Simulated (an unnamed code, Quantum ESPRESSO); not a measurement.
# Work-function anisotropy of V, part 4 of 7

Which face of V holds its electrons most tightly, and does packing explain the order?

Quantum ESPRESSO 7.5; plane-wave DFT, PBE, GBRV ultrasoft pseudopotentials; geometry and cross-check by the unnamed code with PAW datasets.

So far. Step 6 (Potential by pp.x of (110)): On (110) the work function under PBEsol lies +0.09 eV from PBE's. Step 7 (Relaxation with the unnamed code of (100)): The relaxation lowers the energy by 63 meV an atom. Held were the atoms numbered 3; the forces quoted are those on the free ones.

## Step 8: SCF with pw.x of (100), PBE

Level of this step: plane-wave DFT, PBE, GBRV ultrasoft pseudopotentials (Quantum ESPRESSO 7.5).

Contents of 100.pbe.in:

```
&control
  prefix = '100.pbe'
  outdir = './out'
  pseudo_dir = './pseudo'
  calculation = 'scf'
  tprnfor = .true.
/
&system
  ibrav = 0
  nat = 5
  ntyp = 1
  ecutwfc = 40
  ecutrho = 200
  occupations = 'smearing'
  smearing = 'mv'
  degauss = 0.02
/
&electrons
  conv_thr = 1e-07
  mixing_beta = 0.4
  electron_maxstep = 120
  mixing_mode = 'local-TF'
/
ATOMIC_SPECIES
  V   50.9415  v_pbe_v1.4.uspp.F.UPF
CELL_PARAMETERS angstrom
  3.02000000000000 0.00000000000000 0.00000000000000
  0.00000000000000 3.02000000000000 0.00000000000000
  0.00000000000000 0.00000000000000 22.04000000000000
ATOMIC_POSITIONS crystal
  V   0.000000000000 0.000000000000 0.373302587933
  V   0.500000000000 0.500000000000 0.431218101214
  V   0.000000000000 0.000000000000 0.500000000000
  V   0.500000000000 0.500000000000 0.568781891179
  V   0.000000000000 0.000000000000 0.626697415509
K_POINTS automatic
  10 10 1 0 0 0
```

Run with:

```bash
> OMP_NUM_THREADS=1 mpirun -n 4 pw.x -nk 4 -in 100.pbe.in > 100.pbe.out
```

Output:

```text
[banner, memory and clock lines left out]
Program PWSCF v.7.5 starts

          URL

     Message from routine setup:
     using ibrav=0 with symmetry is DISCOURAGED, use correct ibrav instead

     G-vector sticks info

     bravais-lattice index     =            0
     lattice parameter (alat)  =       5.7070  a.u.
     unit-cell volume          =    1356.5071 (a.u.)^3
     number of atoms/cell      =            5
     number of atomic types    =            1
     number of electrons       =        65.00
     number of Kohn-Sham states=           40
     kinetic-energy cutoff     =      40.0000  Ry
     charge density cutoff     =     200.0000  Ry
     scf convergence threshold =      1.0E-07
     mixing beta               =       0.4000
     number of iterations used =            8  local-TF  mixing
     Exchange-correlation=  SLA  PW   PBX  PBC
                           (   1   4   3   4   0   0   0)

     celldm(1)=   5.706973  celldm(2)=   0.000000  celldm(3)=   0.000000
     celldm(4)=   0.000000  celldm(5)=   0.000000  celldm(6)=   0.000000

     crystal axes: (cart. coord. in units of alat)
               a(1) = (   1.000000   0.000000   0.000000 )
               a(2) = (   0.000000   1.000000   0.000000 )
               a(3) = (   0.000000   0.000000   7.298013 )

     reciprocal axes: (cart. coord. in units 2 pi/alat)
               b(1) = (  1.000000  0.000000  0.000000 )
               b(2) = (  0.000000  1.000000  0.000000 )
               b(3) = (  0.000000  0.000000  0.137024 )

     PseudoPot. # 1 for V  read from file:
     ./pseudo/v_pbe_v1.4.uspp.F.UPF
     Pseudo is Ultrasoft + core correction, Zval = 13.0
     Generated by new atomic code, or converted to UPF format
     Using radial grid of  853 points,  6 beta functions with:
                l(1) =   0
                l(2) =   0
                l(3) =   1
                l(4) =   1
                l(5) =   2
                l(6) =   2
     Q(r) pseudized with  8 coefficients,  rinner =    1.100   1.100   1.100
                                                       1.100   1.100

     atomic species   valence    mass     pseudopotential
     V                13.00    50.94150     V ( 1.00)

     16 Sym. Ops., with inversion, found

   Cartesian axes

     site n.     atom                  positions (alat units)
         1        V      tau(   1) = (   0.0000000   0.0000000   2.7243672  )
         2        V      tau(   2) = (   0.5000000   0.5000000   3.1470354  )
         3        V      tau(   3) = (   0.0000000   0.0000000   3.6490066  )
         4        V      tau(   4) = (   0.5000000   0.5000000   4.1509778  )
         5        V      tau(   5) = (   0.0000000   0.0000000   4.5736460  )

     number of k points=    21  Marzari-Vanderbilt smearing, width (Ry)=  0.0200
                       cart. coord. in units 2pi/alat
        k(    1) = (   0.0000000   0.0000000   0.0000000), wk =   0.0200000
        k(    2) = (   0.0000000   0.1000000   0.0000000), wk =   0.0800000
        k(    3) = (   0.0000000   0.2000000   0.0000000), wk =   0.0800000
        k(    4) = (   0.0000000   0.3000000   0.0000000), wk =   0.0800000
        k(    5) = (   0.0000000   0.4000000   0.0000000), wk =   0.0800000
        k(    6) = (   0.0000000  -0.5000000   0.0000000), wk =   0.0400000
        k(    7) = (   0.1000000   0.1000000   0.0000000), wk =   0.0800000
        k(    8) = (   0.1000000   0.2000000   0.0000000), wk =   0.1600000
        k(    9) = (   0.1000000   0.3000000   0.0000000), wk =   0.1600000
        k(   10) = (   0.1000000   0.4000000   0.0000000), wk =   0.1600000
        k(   11) = (   0.1000000  -0.5000000   0.0000000), wk =   0.0800000
        k(   12) = (   0.2000000   0.2000000   0.0000000), wk =   0.0800000
        k(   13) = (   0.2000000   0.3000000   0.0000000), wk =   0.1600000
        k(   14) = (   0.2000000   0.4000000   0.0000000), wk =   0.1600000
        k(   15) = (   0.2000000  -0.5000000   0.0000000), wk =   0.0800000
        k(   16) = (   0.3000000   0.3000000   0.0000000), wk =   0.0800000
        k(   17) = (   0.3000000   0.4000000   0.0000000), wk =   0.1600000
        k(   18) = (   0.3000000  -0.5000000   0.0000000), wk =   0.0800000
        k(   19) = (   0.4000000   0.4000000   0.0000000), wk =   0.0800000
        k(   20) = (   0.4000000  -0.5000000   0.0000000), wk =   0.0800000
        k(   21) = (  -0.5000000  -0.5000000   0.0000000), wk =   0.0200000

     Dense  grid:    64783 G-vectors     FFT dimensions: (  25,  25, 192)

     Smooth grid:    46579 G-vectors     FFT dimensions: (  24,  24, 180)

     Check: negative core charge=   -0.000003

     Initial potential from superposition of free atoms

     starting charge      64.9939, renormalised to      65.0000

     negative rho (up, down):  5.704E-03 0.000E+00
     Starting wfcs are   50 randomized atomic wfcs

     Self-consistent Calculation

     iteration #  1     ecut=    40.00 Ry     beta= 0.40
     Davidson diagonalization with overlap
     ethr =  1.00E-02,  avg # of iterations =  2.7

     negative rho (up, down):  6.783E-03 0.000E+00

     total energy              =    -725.12315500 Ry
     estimated scf accuracy    <       6.30163066 Ry

     iteration #  2     ecut=    40.00 Ry     beta= 0.40
     Davidson diagonalization with overlap
     ethr =  9.69E-03,  avg # of iterations =  1.3

     negative rho (up, down):  6.973E-03 0.000E+00

     total energy              =    -725.21018179 Ry
     estimated scf accuracy    <       1.06538162 Ry

     iteration #  3     ecut=    40.00 Ry     beta= 0.40
     Davidson diagonalization with overlap
     ethr =  1.64E-03,  avg # of iterations =  3.1

     negative rho (up, down):  7.285E-03 0.000E+00

     total energy              =    -725.11928712 Ry
     estimated scf accuracy    <       0.67357205 Ry

     iteration #  4     ecut=    40.00 Ry     beta= 0.40
     Davidson diagonalization with overlap
     ethr =  1.04E-03,  avg # of iterations =  2.8

     negative rho (up, down):  7.443E-03 0.000E+00

     total energy              =    -725.16994738 Ry
     estimated scf accuracy    <       0.47961441 Ry

     iteration #  5     ecut=    40.00 Ry     beta= 0.40
     Davidson diagonalization with overlap
     ethr =  7.38E-04,  avg # of iterations =  3.0

     negative rho (up, down):  6.582E-03 0.000E+00

     total energy              =    -725.17457860 Ry
     estimated scf accuracy    <       0.11282054 Ry

     iteration #  6     ecut=    40.00 Ry     beta= 0.40
     Davidson diagonalization with overlap
[...]
2.9590   3.9306   3.9894   4.4448   5.0092   5.0165   5.1577   5.3395

          k = 0.1000 0.1000 0.0000 (  5794 PWs)   bands (ev):

   -60.7564 -60.7517 -60.4994 -60.2064 -60.1836 -34.7638 -34.7448 -34.6334
   -34.6045 -34.6038 -34.5896 -34.4063 -34.3615 -34.3133 -34.0433 -33.9976
   -33.9220 -33.8975 -33.8767 -33.8400  -2.4717  -1.1027   0.3939   0.4577
     0.7339   1.0128   1.1251   2.4554   2.8297   3.0629   3.2831   3.4548
     3.5163   3.6080   3.7602   3.8273   4.0024   4.4852   4.5494   4.9481

          k = 0.1000 0.2000 0.0000 (  5801 PWs)   bands (ev):

   -60.7443 -60.7409 -60.4905 -60.2102 -60.1943 -34.8001 -34.7643 -34.6626
   -34.6530 -34.5870 -34.5745 -34.3996 -34.3829 -34.3080 -34.0103 -34.0045
   -33.9416 -33.9385 -33.8704 -33.8558  -1.9359  -0.6494   0.5988   0.7375
     0.9585   1.0079   1.5325   2.4277   2.5054   2.7834   2.9572   3.0706
     3.5280   3.5470   3.6466   3.9692   4.2614   4.5525   4.6916   5.1180

          k = 0.1000 0.3000 0.0000 (  5807 PWs)   bands (ev):

   -60.7293 -60.7273 -60.4781 -60.2153 -60.2091 -34.8490 -34.7900 -34.7168
   -34.6966 -34.5682 -34.5344 -34.4358 -34.3754 -34.2883 -34.0271 -34.0001
   -33.9749 -33.9213 -33.8921 -33.8739  -1.1459  -0.1018   0.7041   0.8768
     0.9870   1.3845   2.0537   2.3472   2.4504   2.5268   2.7921   3.0582
     3.1156   3.4034   3.7757   4.0576   4.5458   4.6801   4.9336   5.1558

          k = 0.1000 0.4000 0.0000 (  5817 PWs)   bands (ev):

   -60.7170 -60.7160 -60.4665 -60.2227 -60.2196 -34.8858 -34.8076 -34.7688
   -34.7344 -34.5405 -34.5010 -34.4698 -34.3666 -34.2722 -34.0352 -34.0249
   -33.9576 -33.9546 -33.8913 -33.8867  -0.2879   0.1690   0.6549   1.0118
     1.0454   1.7355   2.0164   2.2625   2.4085   2.5577   2.7518   3.1145
     3.1533   3.6836   3.9728   4.0308   4.5664   4.9734   5.0571   5.2857

          k = 0.1000-0.5000 0.0000 (  5836 PWs)   bands (ev):

   -60.7123 -60.7116 -60.4616 -60.2284 -60.2214 -34.8985 -34.8130 -34.7893
   -34.7507 -34.5232 -34.4905 -34.4889 -34.3594 -34.2665 -34.0426 -34.0085
   -34.0025 -33.9305 -33.9130 -33.8783   0.1936   0.2818   0.4604   1.0074
     1.1440   1.9307   1.9759   2.1910   2.3309   2.4140   2.8983   3.0389
     3.2800   3.9060   4.1213   4.1465   4.5194   5.0754   5.2080   5.3939

          k = 0.2000 0.2000 0.0000 (  5780 PWs)   bands (ev):

   -60.7345 -60.7320 -60.4824 -60.2121 -60.2017 -34.8037 -34.7607 -34.6951
   -34.6584 -34.6175 -34.6145 -34.3830 -34.3782 -34.3511 -34.0292 -33.9905
   -33.9418 -33.9361 -33.9055 -33.8432  -1.4382  -0.1778   0.9584   1.0725
     1.1939   1.3937   1.4137   2.2793   2.3003   2.3811   2.7870   2.9428
     3.2186   3.6992   3.7210   3.8170   3.9933   4.4601   4.8685   5.2953

          k = 0.2000 0.3000 0.0000 (  5776 PWs)   bands (ev):

   -60.7224 -60.7208 -60.4716 -60.2146 -60.2117 -34.8280 -34.7780 -34.7282
   -34.7047 -34.6254 -34.5950 -34.4363 -34.3792 -34.3451 -34.0294 -33.9832
   -33.9596 -33.9346 -33.9143 -33.8581  -0.7226   0.3879   1.1606   1.2996
     1.3862   1.4294   1.8356   2.1489   2.3035   2.3218   2.6622   2.7723
     2.8753   3.6132   3.6994   3.8365   4.1732   4.5282   4.9016   5.3440

          k = 0.2000 0.4000 0.0000 (  5802 PWs)   bands (ev):

   -60.7125 -60.7116 -60.4620 -60.2208 -60.2167 -34.8578 -34.8010 -34.7569
   -34.7442 -34.6066 -34.5677 -34.5097 -34.3574 -34.3333 -34.0440 -33.9954
   -33.9371 -33.9334 -33.9139 -33.8940   0.0335   0.6333   1.0498   1.3243
     1.4407   1.6632   1.8677   2.1419   2.2782   2.2993   2.5487   3.0893
     3.3174   3.5237   3.8049   3.9897   4.1811   4.7898   5.0304   5.2237

          k = 0.2000-0.5000 0.0000 (  5806 PWs)   bands (ev):

   -60.7087 -60.7080 -60.4580 -60.2246 -60.2176 -34.8702 -34.8091 -34.7701
   -34.7597 -34.5717 -34.5650 -34.5571 -34.3401 -34.3279 -34.0751 -33.9537
   -33.9430 -33.9261 -33.9210 -33.9209   0.5658   0.6415   0.7520   1.2612
     1.5848   1.7472   1.8541   2.0636   2.1060   2.3410   2.6847   3.3275
     3.3982   3.7563   3.8839   4.1110   4.1746   4.9133   5.1485   5.1725

          k = 0.3000 0.3000 0.0000 (  5768 PWs)   bands (ev):

   -60.7138 -60.7127 -60.4634 -60.2153 -60.2138 -34.8180 -34.7722 -34.7712
   -34.7264 -34.6407 -34.6374 -34.4711 -34.3967 -34.3690 -33.9942 -33.9908
   -33.9635 -33.9526 -33.9397 -33.8465  -0.1762   0.9932   1.2643   1.5696
     1.6646   1.8209   1.9522   2.0082   2.2235   2.3297   2.4128   2.4691
     2.6498   3.7620   3.8006   3.8310   4.0015   4.6180   4.8428   5.4775

          k = 0.3000 0.4000 0.0000 (  5790 PWs)   bands (ev):

   -60.7069 -60.7061 -60.4564 -60.2185 -60.2132 -34.8278 -34.8078 -34.7822
   -34.7612 -34.6377 -34.6359 -34.5284 -34.3955 -34.3403 -34.0545 -33.9960
   -33.9462 -33.9396 -33.9304 -33.8598   0.3080   1.0156   1.2333   1.5812
     1.7095   1.9276   1.9539   2.1859   2.2251   2.2774   2.4400   2.7416
     2.9075   3.7661   3.9730   4.0632   4.2567   4.8364   4.9185   5.4247

          k = 0.3000-0.5000 0.0000 (  5764 PWs)   bands (ev):

   -60.7043 -60.7036 -60.4536 -60.2198 -60.2129 -34.8354 -34.8182 -34.7935
   -34.7766 -34.6309 -34.6295 -34.5564 -34.3867 -34.3199 -34.0879 -34.0109
   -33.9387 -33.9307 -33.8957 -33.8907   0.6156   0.7650   1.2210   1.6188
     1.6867   1.8370   1.8629   2.1833   2.2185   2.3853   2.6531   2.8591
     3.1523   3.7333   3.9826   4.3245   4.6134   4.8751   4.9766   5.3949

          k = 0.4000 0.4000 0.0000 (  5788 PWs)   bands (ev):

   -60.7024 -60.7017 -60.4518 -60.2167 -60.2103 -34.8349 -34.8183 -34.8134
   -34.7816 -34.6731 -34.6545 -34.4966 -34.4329 -34.3158 -34.0668 -34.0628
   -33.9653 -33.9399 -33.8923 -33.8487   0.4295   0.7557   1.5375   1.5668
     1.8919   1.9586   2.0083   2.2015   2.3996   2.5056   2.5303   2.5517
     2.7405   4.3008   4.3511   4.4049   4.5248   4.9564   5.1703   5.5339

          k = 0.4000-0.5000 0.0000 (  5782 PWs)   bands (ev):

   -60.7007 -60.7000 -60.4500 -60.2160 -60.2092 -34.8444 -34.8393 -34.8100
   -34.7948 -34.6797 -34.6579 -34.4882 -34.4303 -34.3019 -34.0956 -34.0777
   -33.9599 -33.9544 -33.8615 -33.8596   0.5039   0.6001   1.5441   1.5587
     1.8717   1.9701   2.0595   2.0978   2.4147   2.4799   2.4885   2.8196
     2.8595   4.4286   4.5479   4.7707   4.9497   4.9788   5.2240   5.5473

          k =-0.5000-0.5000 0.0000 (  5832 PWs)   bands (ev):

   -60.6993 -60.6986 -60.4487 -60.2145 -60.2077 -34.8589 -34.8589 -34.8028
   -34.8028 -34.6955 -34.6622 -34.4466 -34.4466 -34.2941 -34.1402 -34.0662
   -33.9700 -33.9700 -33.8495 -33.8495   0.4500   0.5269   1.5293   1.5869
     1.9431   1.9431   2.1499   2.2050   2.2050   2.4110   2.4110   2.9899
     2.9899   4.8155   4.8771   4.9855   4.9855   5.5942   5.8070   5.8743

     the Fermi energy is     3.2817 ev

!    total energy              =    -725.17221693 Ry
     estimated scf accuracy    <       0.00000007 Ry
     smearing contrib. (-TS)   =       0.00341302 Ry
     internal energy E=F+TS    =    -725.17562996 Ry

     The total energy is F=E-TS. E is the sum of the following terms:
     one-electron contribution =   -5462.14053560 Ry
     hartree contribution      =    2729.68953679 Ry
     xc contribution           =     -98.03084605 Ry
     ewald contribution        =    2105.30621490 Ry

     convergence has been achieved in  31 iterations

     negative rho (up, down):  7.425E-03 0.000E+00

     Forces acting on atoms (cartesian axes, Ry/au):

     atom    1 type  1   force =     0.00000000    0.00000000    0.00150615
     atom    2 type  1   force =     0.00000000    0.00000000   -0.00120575
     atom    3 type  1   force =     0.00000000    0.00000000    0.00000000
     atom    4 type  1   force =     0.00000000    0.00000000    0.00120575
     atom    5 type  1   force =     0.00000000    0.00000000   -0.00150615

     Total force =     0.002728     Total SCF correction =     0.000503
     SCF correction compared to forces is large: reduce conv_thr to get better values

     XML data file, charge density, pseudopotentials, collected wavefunctions

```

Hardware: 4 MPI ranks of Arm Neoverse V1, shared host.

Numbers from this step:

```
free energy  : -9866.4706 eV
Fermi energy : 3.282 eV
```

## Step 9: Electrostatic potential of (100)

Contents of 100.pbe.pot.in:

```
&inputpp
  prefix = '100.pbe'
  outdir = './out'
  filplot = '100.pbe.pot.dat'
  plot_num = 11
/
```

Run with:

```bash
> OMP_NUM_THREADS=1 mpirun -n 4 pp.x -in 100.pbe.pot.in > 100.pbe.pot.out
```

Output:

```text
[banner, memory and clock lines left out]
Program POST-PROC v.7.5 starts

          URL

     ./out/100.pbe.save/

     IMPORTANT: XC functional enforced from input :
     Exchange-correlation= PBE
                           (   1   4   3   4   0   0   0)
     Any further DFT definition will be discarded
     Please, verify this is what you really want

     Check: negative core charge=   -0.000003

     negative rho (up, down):  7.425E-03 0.000E+00

     Calling punch_plot, plot_num =  11
     Writing data to file  100.pbe.pot.dat
     Message from routine chdens:
     namelist plot not found or invalid, exiting
```

Hardware: 4 MPI ranks.

This step gave:

```
work function of the upper face                                       : 3.697 eV
slope of the potential above                                          : 6.68e-4 eV/Å
upper vacuum line continued to the top atoms, over the Fermi level    : 3.693 eV
work function of the lower face                                       : 3.697 eV
slope of the potential below                                          : -5.06e-4 eV/Å
lower vacuum line continued to the bottom atoms, over the Fermi level : 3.694 eV
```

The potential energy, planar mean oscillates, so the rows of the table below give means over windows of 1.38 Å about each position, cut where the curve ends. Its maxima inside the range that stand out by 2 % of the span (Å: eV): 8.8: -9.93, 10.2: -5.88, 11.8: -5.88, 13.2: -9.93. Its minima: 8.3: -14.6, 9.5: -14.2, 11.0: -14.2, 12.5: -14.2, 13.8: -14.6.

Electrostatic potential energy of an electron; zero at the Fermi level. Table of potential energy, planar mean by z; means over each step:

```
z (Å)  potential energy, planar mean (eV)
 0.69                                3.70
 2.07                                3.70
 3.45                                3.70
 4.83                                3.67
 6.21                                3.15
 7.59                               -5.37
 8.97                               -12.3
10.35                               -9.66
11.73                               -9.64
13.11                               -12.4
14.49                               -4.90
15.87                                3.19
17.25                                3.67
18.63                                3.70
20.01                                3.70
21.39                                3.70
```

[end of part 4 of 7]

[Logs are printed without paths, hosts, clocks, repeated set-up lines and the standing remarks that a program may print on its own settings, such as how far it seeks lower states.]

[Hosts, paths, dates, database ids (printed as entryN), source tags and the programs' standing remarks are cut or masked in the printed files.]

[Maps of the electrostatic potential energy from the unnamed code leave out the sawtooth potential of an applied field or a dipole correction, so their vacuum need not be flat; planar profiles and work functions include it.]
